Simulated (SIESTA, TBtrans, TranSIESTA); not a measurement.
# Green-function transport: N2 in line between two B chains (relaxed at zero bias, lead layers held), part 3 of 5

Wanted: T(E) and the current-voltage curve of N2 in line between two B chains (relaxed at zero bias, lead layers held). The current runs along the third cell vector; the first and last atoms are layers of the leads.

SIESTA 5.4.2, TranSIESTA 5.4.2 and TBtrans 5.4.2; PBEsol, numerical atomic orbitals (DZP), PseudoDojo norm-conserving files converted to PSML; Green functions with half-infinite leads (the session's first sound run).

So far, transmission at the Fermi level: step 5 (T(E) at 0 V) 1.25. Also open channels of the lead: step 5 2.00.

**6. Self-consistent junction under bias, bias 0.1 V**

This step: PBEsol, numerical atomic orbitals (DZP), PseudoDojo norm-conserving files converted to PSML; open system by non-equilibrium Green functions (TranSIESTA 5.4.2).

The lower lead's level is set to +0.05 eV and the upper one's to -0.05 eV. The run starts from the density of the voltage before, since a large jump in bias often fails to converge.

Input file DEV.fdf:

```
SystemLabel DEV
NumberOfAtoms 16
NumberOfSpecies 2
%block ChemicalSpeciesLabel
  1 5 B
  2 7 N
%endblock ChemicalSpeciesLabel
LatticeConstant 1.0 Ang
%block LatticeVectors
  9.000000 0.000000 0.000000
  0.000000 9.000000 0.000000
  0.000000 0.000000 23.980000
%endblock LatticeVectors
AtomicCoordinatesFormat Ang
%block AtomicCoordinatesAndAtomicSpecies
  4.500000 4.500000 0.775000 1
  4.500000 4.500000 2.325000 1
  4.500000 4.500000 3.875000 1
  4.500000 4.500000 5.425000 1
  4.500000 4.500000 6.975000 1
  4.500000 4.500000 8.522176 1
  4.500000 4.500000 10.090143 1
  4.500000 4.500000 11.373360 2
  4.500000 4.500000 12.606649 2
  4.500000 4.500000 13.889846 1
  4.500000 4.500000 15.457827 1
  4.500000 4.500000 17.005000 1
  4.500000 4.500000 18.555000 1
  4.500000 4.500000 20.105000 1
  4.500000 4.500000 21.655000 1
  4.500000 4.500000 23.205000 1
%endblock AtomicCoordinatesAndAtomicSpecies
XC.Functional GGA
XC.Authors PBEsol
PAO.BasisSize DZP
PAO.EnergyShift 0.01 Ry
PAO.SplitNorm 0.15
Mesh.Cutoff 300 Ry
ElectronicTemperature 300 K
Spin non-polarized
MaxSCFIterations 120
SCF.MustConverge true
SCF.DM.Tolerance 0.002
SCF.H.Tolerance 0.03 eV
TS.SCF.DM.Tolerance 0.0001
TS.SCF.H.Tolerance 3.675e-04 Ry
SCF.Mixer.Method Pulay
SCF.Mixer.Weight 0.1
SCF.Mixer.History 4
WriteMullikenPop 1
%block kgrid.MonkhorstPack
  1 0 0 0.0
  0 1 0 0.0
  0 0 7 0.0
%endblock kgrid.MonkhorstPack
%block TS.Elecs
  Left
  Right
%endblock TS.Elecs
%block TS.Elec.Left
  HS ELEC.TSHS
  DM-init bulk
  chemical-potential Left
  semi-inf-direction -A3
  electrode-position 1
  bulk true
  Eta 0.0001 eV
  Out-of-core true
  tbt.Out-of-core false
%endblock TS.Elec.Left
%block TS.Elec.Right
  HS ELEC.TSHS
  DM-init bulk
  chemical-potential Right
  semi-inf-direction +A3
  electrode-position end -1
  bulk true
  Eta 0.0001 eV
  Out-of-core true
  tbt.Out-of-core false
%endblock TS.Elec.Right
%block TS.ChemPots
  Left
  Right
%endblock TS.ChemPots
%block TS.ChemPot.Left
  mu V/2
  contour.eq
    begin
      C-Left
      T-Left
    end
%endblock TS.ChemPot.Left
%block TS.Contour.C-Left
  part circle
  from -40.0 eV + V/2 to -10 kT + V/2
  points 25
  method g-legendre
%endblock TS.Contour.C-Left
%block TS.Contour.T-Left
  part tail
  from prev to inf
  points 10
  method g-fermi
%endblock TS.Contour.T-Left
%block TS.ChemPot.Right
  mu -V/2
  contour.eq
    begin
      C-Right
      T-Right
    end
%endblock TS.ChemPot.Right
%block TS.Contour.C-Right
  part circle
  from -40.0 eV - V/2 to -10 kT - V/2
  points 25
  method g-legendre
%endblock TS.Contour.C-Right
%block TS.Contour.T-Right
  part tail
  from prev to inf
  points 10
  method g-fermi
%endblock TS.Contour.T-Right
TS.Elecs.Neglect.Principal true
TS.Contours.Eq.Pole 2.5 eV
%block TS.Contours.nEq
  neq
%endblock TS.Contours.nEq
%block TS.Contour.nEq.neq
  part line
  from -|V|/2 - 5 kT to |V|/2 + 5 kT
  delta 0.02 eV
  method mid-rule
%endblock TS.Contour.nEq.neq
SaveElectrostaticPotential true
DM.UseSaveDM true
SolutionMethod transiesta
TS.Voltage 0.1 eV
TS.SCF.dQ.Converge false
TS.Contours.nEq.Eta 0.005 eV
```

Launch:

```console
OMP_NUM_THREADS=1 mpirun -n 2 siesta DEV.fdf > main.scf0.1.out
```

Output:

```text
[set-up: chosen lines alone; mixer, timer, moment and ruler lines and repeats of a warning are left out throughout]
                           *  WELCOME TO SIESTA  *
reinit: Reading from file DEV.fdf
reinit: System Label: DEV
# WARNING: This information might be incomplete!
siesta: System type = chain
initatomlists: Number of atoms, orbitals, and projectors:     16   208   128
redata: Spin configuration                          = none
redata: Mesh Cutoff                                 =   300.0000 Ry
redata: Max. number of SCF Iter                     =      120
Total number of electrons:    52.000000
siesta: k-grid: Number of k-points = 4
ts: Voltage                                         =    0.1000 Volts
ts: Electronic temperature                          =  300.000000 K
ts: Solution method                                 =    BTD
ts:           >> Electrodes <<
ts: >> Left
ts:   Semi-infinite direction for electrode         = negative wrt. E3
ts:   Chemical shift                                =    0.050000 eV
ts:   Electronic temperature                        =  300.000000 K
ts:   Bulk H, S in electrode region                 =    T
ts: >> Right
ts:   Semi-infinite direction for electrode         = positive wrt. E3
ts:   Chemical shift                                =   -0.050000 eV
ts:   Electronic temperature                        =  300.000000 K
ts:   Bulk H, S in electrode region                 =    T
ts:            >> Residual contour <<
ts:    Number of poles                              =   16
ts:    Number of poles                              =   16
ts:          >> Equilibrium contour <<
ts:         >> non-Equilibrium contour <<
 Left principal cell is perfect!
 Right principal cell is perfect!
Attempting to read DM, EDM from TSDE file... Succeeded...
                     *  WELCOME TO TRANSIESTA  *
InitMesh: MESH = 96 x 96 x 250 = 2304000
InitMesh: Mesh cutoff (required, used) =   300.000   300.389 Ry
[...]
transiesta: Charge distribution, target =     52.00000
Total charge                  [Q]  :     51.94727
Device                        [D]  :     20.37827
Left                          [E1] :    13.66289
Left                 / device [C1] :     1.45306
Right                         [E2] :    13.66289
Right                / device [C2] :     1.45305
Other                         [O]  :      1.33711
Excess charge                [dQ]  : -5.27285E-02
ts-q:         D        E1        C1        E2        C2         dQ
ts-q:    20.387    13.663     1.476    13.663     1.428 -0.471E-01
[...]
iscf     Eharris(eV)        E_KS(eV)     FreeEng(eV)     dDmax    Ef(eV) dHmax(eV)
ts-scf:    1    -2166.401962    -2166.478941    -2166.478941  0.042886 -5.551446  0.897826
ts-q:    20.373    13.663     1.387    13.663     1.501 -0.756E-01
ts-scf:    2    -2165.077229    -2166.029079    -2166.029079  0.110302 -5.551446  1.954873
ts-q:    20.389    13.663     1.452    13.663     1.459 -0.371E-01
ts-scf:    3    -2167.049879    -2166.655405    -2166.655405  0.076024 -5.551446  0.095839
ts-q:    20.382    13.663     1.451    13.663     1.457 -0.476E-01
ts-scf:    4    -2166.450751    -2166.554180    -2166.554180  0.002440 -5.551446  0.039147
ts-q:    20.376    13.663     1.449    13.663     1.455 -0.565E-01
ts-scf:    5    -2166.364582    -2166.460364    -2166.460364  0.003582 -5.551446  0.030559
ts-q:    20.379    13.663     1.450    13.663     1.456 -0.523E-01
ts-scf:    6    -2166.543584    -2166.501584    -2166.501584  0.001219 -5.551446  0.005451
ts-q:    20.379    13.663     1.450    13.663     1.455 -0.524E-01
ts-scf:    7    -2166.499992    -2166.500808    -2166.500808  0.000419 -5.551446  0.001162
ts-q:    20.379    13.663     1.451    13.663     1.455 -0.524E-01
ts-scf:    8    -2166.500772    -2166.500793    -2166.500793  0.000124 -5.551446  0.000539
ts-q:    20.379    13.663     1.451    13.663     1.455 -0.524E-01
ts-scf:    9    -2166.501028    -2166.500908    -2166.500908  0.000023 -5.551446  0.000308
SCF Convergence by DM+H criterion
max |DM_out - DM_in|         :     0.0000234323
max |H_out - H_in|      (eV) :     0.0003080711
     Q(TS) - Q(dev)          :    -0.0523828047
SCF cycle converged after 9 iterations
[...]
siesta: E_KS(eV) =            -1650.1054
[...]
Max    0.635624    constrained
[...]
Max    0.429302    constrained
[...]
transiesta: Charge distribution, target =     52.00000
Total charge                  [Q]  :     51.94762
Device                        [D]  :     20.37884
Left                          [E1] :    13.66289
Left                 / device [C1] :     1.45058
Right                         [E2] :    13.66289
Right                / device [C2] :     1.45531
Other                         [O]  :      1.33711
Excess charge                [dQ]  : -5.23828E-02
[...]
siesta: Final energy (eV):
siesta:  Band Struct. =    -568.435834
siesta:       Kinetic =    1064.763091
siesta:       Hartree =    1936.400590
siesta:         Edftu =       0.000000
siesta:       Eso     =       0.000000
siesta:    Ext. field =       0.000000
siesta:         Exch. =    -530.525340
siesta:         Corr. =     -59.819558
siesta:     Bulk bias =       0.000000
siesta:   Exch.-corr. =    -590.344899
siesta:  Ion-electron =   -4823.020481
siesta:       Ion-ion =     762.096330
siesta:       Ekinion =       0.000000
siesta: D3 dispersion =       0.000000
siesta:         Total =   -1650.105368
ts:         E-dN  =       0.004198
ts:     Band Stru =    -302.885686
ts:       Kinetic =     595.636973
ts:      Ion-elec =   -4870.289903
ts:         Total =   -2166.500908
siesta:         Fermi =      -5.551446
siesta: Atomic forces (eV/Ang):
siesta:      1    0.000000   -0.000000   -0.058275
siesta:      2   -0.000000    0.000000    0.018439
siesta:      3   -0.000000   -0.000000    0.028508
siesta:      4   -0.000000   -0.000000   -0.259268
siesta:      5   -0.000000    0.000000    0.635624
siesta:      6    0.000000   -0.000000   -0.429302
siesta:      7   -0.000000    0.000000    0.182472
siesta:      8   -0.000000   -0.000000   -0.094071
siesta:      9    0.000000   -0.000000    0.122016
siesta:     10   -0.000000    0.000000   -0.186110
siesta:     11    0.000000   -0.000000    0.357263
siesta:     12    0.000000   -0.000000   -0.465818
siesta:     13    0.000000    0.000000    0.246896
siesta:     14    0.000000   -0.000000   -0.026679
siesta:     15    0.000000   -0.000000   -0.027601
siesta:     16   -0.000000    0.000000   -0.078689
siesta: ----------------------------------------
siesta:    Tot   -0.000000   -0.000000   -0.034596
[...]
WARNING: BASIS_ENTHALPY and BASIS_HARRIS_ENTHALPY files are deprecated. They will be removed in future releases.
[...]
Mulliken Atomic Populations:
Atom #   charge [q] valence [e]  Species
     1    -0.000000    3.000000  B
     2     0.000000    3.000000  B
     3    -0.000286    3.000286  B
     4    -0.007931    3.007931  B
     5    -0.048519    3.048519  B
     6    -0.040190    3.040190  B
     7    -0.353006    3.353006  B
     8     0.474613    4.525387  N
     9     0.475323    4.524677  N
    10    -0.353272    3.353272  B
    11    -0.035248    3.035248  B
    12    -0.051599    3.051599  B
    13    -0.007327    3.007327  B
    14    -0.000174    3.000174  B
    15     0.000000    3.000000  B
    16     0.000000    3.000000  B
--------------------
 Total     0.052383
[...]
dhscf: Vacuum level (max, mean) =   -0.098246   -0.279794 eV
[...]
Job completed
Job completed
```

Run time: 19 s. Hardware: 2 MPI ranks of Arm Neoverse V1, shared host; peak memory 0.68 GiB.

Electrostatic, mean over the points within 1.5 Å of the atoms' projections. Potential energy less that at 0 V, bias 0.1 V against z:

```csv
z (Å),"potential energy less that at 0 V, bias 0.1 V (eV)"
0,0.0500
1,0.0479
2,0.0459
3,0.0440
4,0.0427
5,0.0425
6,0.0452
7,0.0509
8,0.0431
9,0.0177
10,0.00284
11,0.00355
12,-3.5e-5
13,-0.00308
14,-0.00345
15,-0.0189
16,-0.0439
17,-0.0508
18,-0.0452
19,-0.0428
20,-0.0430
21,-0.0444
22,-0.0463
23,-0.0483
```

The open region is not held to a fixed charge; it ends 0.052 electron under neutrality, which can shift levels. Over a third of the bias falls in the electrode layers or within 2 Å of them; a longer scattering region was not tried.

**7. Transmission and current under bias, bias 0.1 V**

This step: PBEsol, numerical atomic orbitals (DZP), PseudoDojo norm-conserving files converted to PSML; open system by non-equilibrium Green functions (TBtrans 5.4.2).

The transmission is formed anew from the Hamiltonian under bias, and the current is its integral weighted by the difference of the leads' Fermi functions.

Input file TBT.fdf:

```
TS.Voltage 0.1 eV
%block TBT.k
  1 0 0 0.0
  0 1 0 0.0
  0 0 1 0.0
%endblock TBT.k
%block TBT.Contour.line
  from -2.0125 eV to 2.0125 eV
  delta 0.025 eV
  method mid-rule
%endblock TBT.Contour.line
TBT.T.Bulk true
TBT.DOS.Gf true
TBT.T.Eig 3
TBT.Elecs.Eta 0.0001 eV
TBT.DOS.A true
TBT.Current.Orb true
%include DEV.fdf
```

Launch:

```console
OMP_NUM_THREADS=1 mpirun -n 2 tbtrans TBT.fdf > main.tbt0.1.out
```

Output:

```text
[set-up: chosen lines alone; mixer, timer, moment and ruler lines and repeats of a warning are left out throughout]
                           *  WELCOME TO TBtrans  *
reinit: Reading from file TBT.fdf
reinit: System Label: DEV
tbt: Number of transport k-points = 1
tbt: Electronic temperature (reference)             =  300.0000 K
tbt: Voltage                                        =    0.1000 Volts
tbt:           >> Electrodes <<
tbt: >> Left
tbt:   Chemical shift                               =    0.050000 eV
tbt:   Electronic temperature                       =  300.000000 K
tbt:   Electrode self-energy imaginary Eta          =  0.1000E-03 eV
tbt: >> Right
tbt:   Chemical shift                               =   -0.050000 eV
tbt:   Electronic temperature                       =  300.000000 K
tbt:   Electrode self-energy imaginary Eta          =  0.1000E-03 eV
ts:              >> TBtrans contour <<
 Left principal cell is perfect!
 Right principal cell is perfect!
Region (6): [A]-device
  [ 6 -- 11 ]
  [ 1 -- 5 ]
  [ 6 -- 10 ]
  [ 12 -- 16 ]
  [ 7 -- 11 ]
Region (2): [TRI] device region
tbt: [memory] sum of electrode and sparse: 0.991 MB
tbt: Estimated file size of DEV.TBT.nc: 3.871 MB
[...]
Currents (ensure entire Fermi function window):
Left -> Right, V [V] / I [A]: 0.100000     V / 0.482737E-05 A
Left -> Right, V [V] / P [W]: 0.100000     V / -.241090E-06 W
```

Elapsed: 2.9 s, on 2 MPI ranks; peak memory 0.18 GiB.

This step gave:

```yaml
transmission_at_the_fermi_level: 1.247
current: 9.65e-6 A, both spins
```

One spin; bias 0.1 V; set to 0 where a lead has no channel. The transmission by energy, zero at the mean Fermi level:

energy (eV), transmission and a bar:
```
   -2.000       0.00 
   -1.900       0.00 
   -1.800       0.00 
   -1.700       0.00 
   -1.600       0.00 
   -1.500       0.00 
   -1.400       0.00 
   -1.300       0.00 
   -1.200       0.00 
   -1.100       0.00 
   -1.000       0.00 
   -0.900       0.00 
   -0.800       0.57 ##############
   -0.700       0.83 ####################
   -0.600       0.99 ########################
   -0.500       1.10 ##########################
   -0.400       1.16 ############################
   -0.300       1.20 #############################
   -0.200       1.23 ##############################
   -0.100       1.24 ##############################
    0.000       1.25 ##############################
    0.025       1.25 ##############################
    0.100       1.25 ##############################
    0.200       1.24 ##############################
    0.300       1.23 ##############################
    0.400       1.22 #############################
    0.500       1.21 #############################
    0.600       1.20 #############################
    0.700       1.19 #############################
    0.800       1.18 ############################
    0.900       1.17 ############################
    1.000       1.15 ############################
    1.100       1.14 ############################
    1.200       1.14 ###########################
    1.300       1.13 ###########################
    1.400       1.12 ###########################
    1.500       1.11 ###########################
    1.600       1.11 ###########################
    1.700       1.10 ###########################
    1.800       1.10 ##########################
    1.900       1.10 ##########################
    2.000       1.10 ##########################
```

The current is 9.65 μA for both spins, so I/V is 1.25 G0. TBtrans prints one spin, half of that. By hand: Landauer's sum over the window from -0.05 to 0.05 eV: T at five even points is 1.25, 1.25, 1.25, 1.25, 1.25, Simpson's rule gives a mean of 1.25, and I ≈ 77.48 µS × 1.25 × 0.1 V = 9.66 μA, with sharp Fermi edges.

**8. The open system under bias, bias 0.2 V**

This step: PBEsol, numerical atomic orbitals (DZP), PseudoDojo norm-conserving files converted to PSML; open system by non-equilibrium Green functions (TranSIESTA 5.4.2).

The bias moves on to 0.2 V from the last converged density.

Changes to DEV.fdf since step 6:

```diff
@@ -139,3 +139,3 @@
 SolutionMethod transiesta
-TS.Voltage 0.1 eV
+TS.Voltage 0.2 eV
 TS.SCF.dQ.Converge false
```

Launch:

```console
OMP_NUM_THREADS=1 mpirun -n 2 siesta DEV.fdf > main.scf0.2.out
```

Output:

```text
[...]
initatomlists: Number of atoms, orbitals, and projectors:     16   208   128
siesta: k-grid: Number of k-points = 4
ts: Voltage                                         =    0.2000 Volts
Attempting to read DM, EDM from TSDE file... Succeeded...
InitMesh: MESH = 96 x 96 x 250 = 2304000
[...]
iscf     Eharris(eV)        E_KS(eV)     FreeEng(eV)     dDmax    Ef(eV) dHmax(eV)
[...]
ts-scf:    6    -2166.542976    -2166.495746    -2166.495746  0.001256 -5.551446  0.006050
ts-q:    20.380    13.663     1.448    13.663     1.457 -0.525E-01
[...]
ts-q:    20.380    13.663     1.448    13.663     1.457 -0.525E-01
ts-scf:    9    -2166.493671    -2166.493635    -2166.493635  0.000082 -5.551446  0.000254
[...]
SCF Convergence by DM+H criterion
max |DM_out - DM_in|         :     0.0000820271
max |H_out - H_in|      (eV) :     0.0002539031
     Q(TS) - Q(dev)          :    -0.0524725033
SCF cycle converged after 9 iterations
Total charge                  [Q]  :     51.94753
Excess charge                [dQ]  : -5.24725E-02
siesta:         Total =   -1650.098096
siesta:         Fermi =      -5.551446
dhscf: Vacuum level (max, mean) =   -0.048246   -0.279902 eV
Job completed
```

Run time: 19 s. Hardware: 2 MPI ranks; peak memory 0.68 GiB.

Electrostatic, mean over the points within 1.5 Å of the atoms' projections. Table of potential energy less that at 0 V, bias 0.2 V by z:

z (Å), potential energy less that at 0 V, bias 0.2 V (eV) and a bar from the least value:
```
        0      0.100 ##############################
        1      0.096 #############################
        2      0.092 #############################
        3      0.088 ############################
        4      0.085 ############################
        5      0.085 ############################
        6      0.090 ############################
        7      0.101 ##############################
        8      0.085 ############################
        9      0.035 ####################
       10      0.005 ################
       11      0.007 ################
       12      0.000 ###############
       13     -0.006 ##############
       14     -0.007 ##############
       15     -0.039 #########
       16     -0.088 ##
       17     -0.102 
       18     -0.091 ##
       19     -0.086 ##
       20     -0.086 ##
       21     -0.089 ##
       22     -0.093 #
       23     -0.097 #
```

The open region is not held to a fixed charge; it ends 0.052 electron under neutrality, which can shift levels. Over a third of the bias falls in the electrode layers or within 2 Å of them; a longer scattering region was not tried.

(Continued in part 4 of 5.)

[Logs are printed without paths, hosts, clocks, repeated set-up lines and the standing remarks that a program may print on its own settings, such as how far it seeks lower states.]

[Hosts, paths, dates, database ids (printed as entryN), source tags and the programs' standing remarks are cut or masked in the printed files.]

[The hand estimate by Mott's formula is printed only where it lies within 25 % of the full integral.]
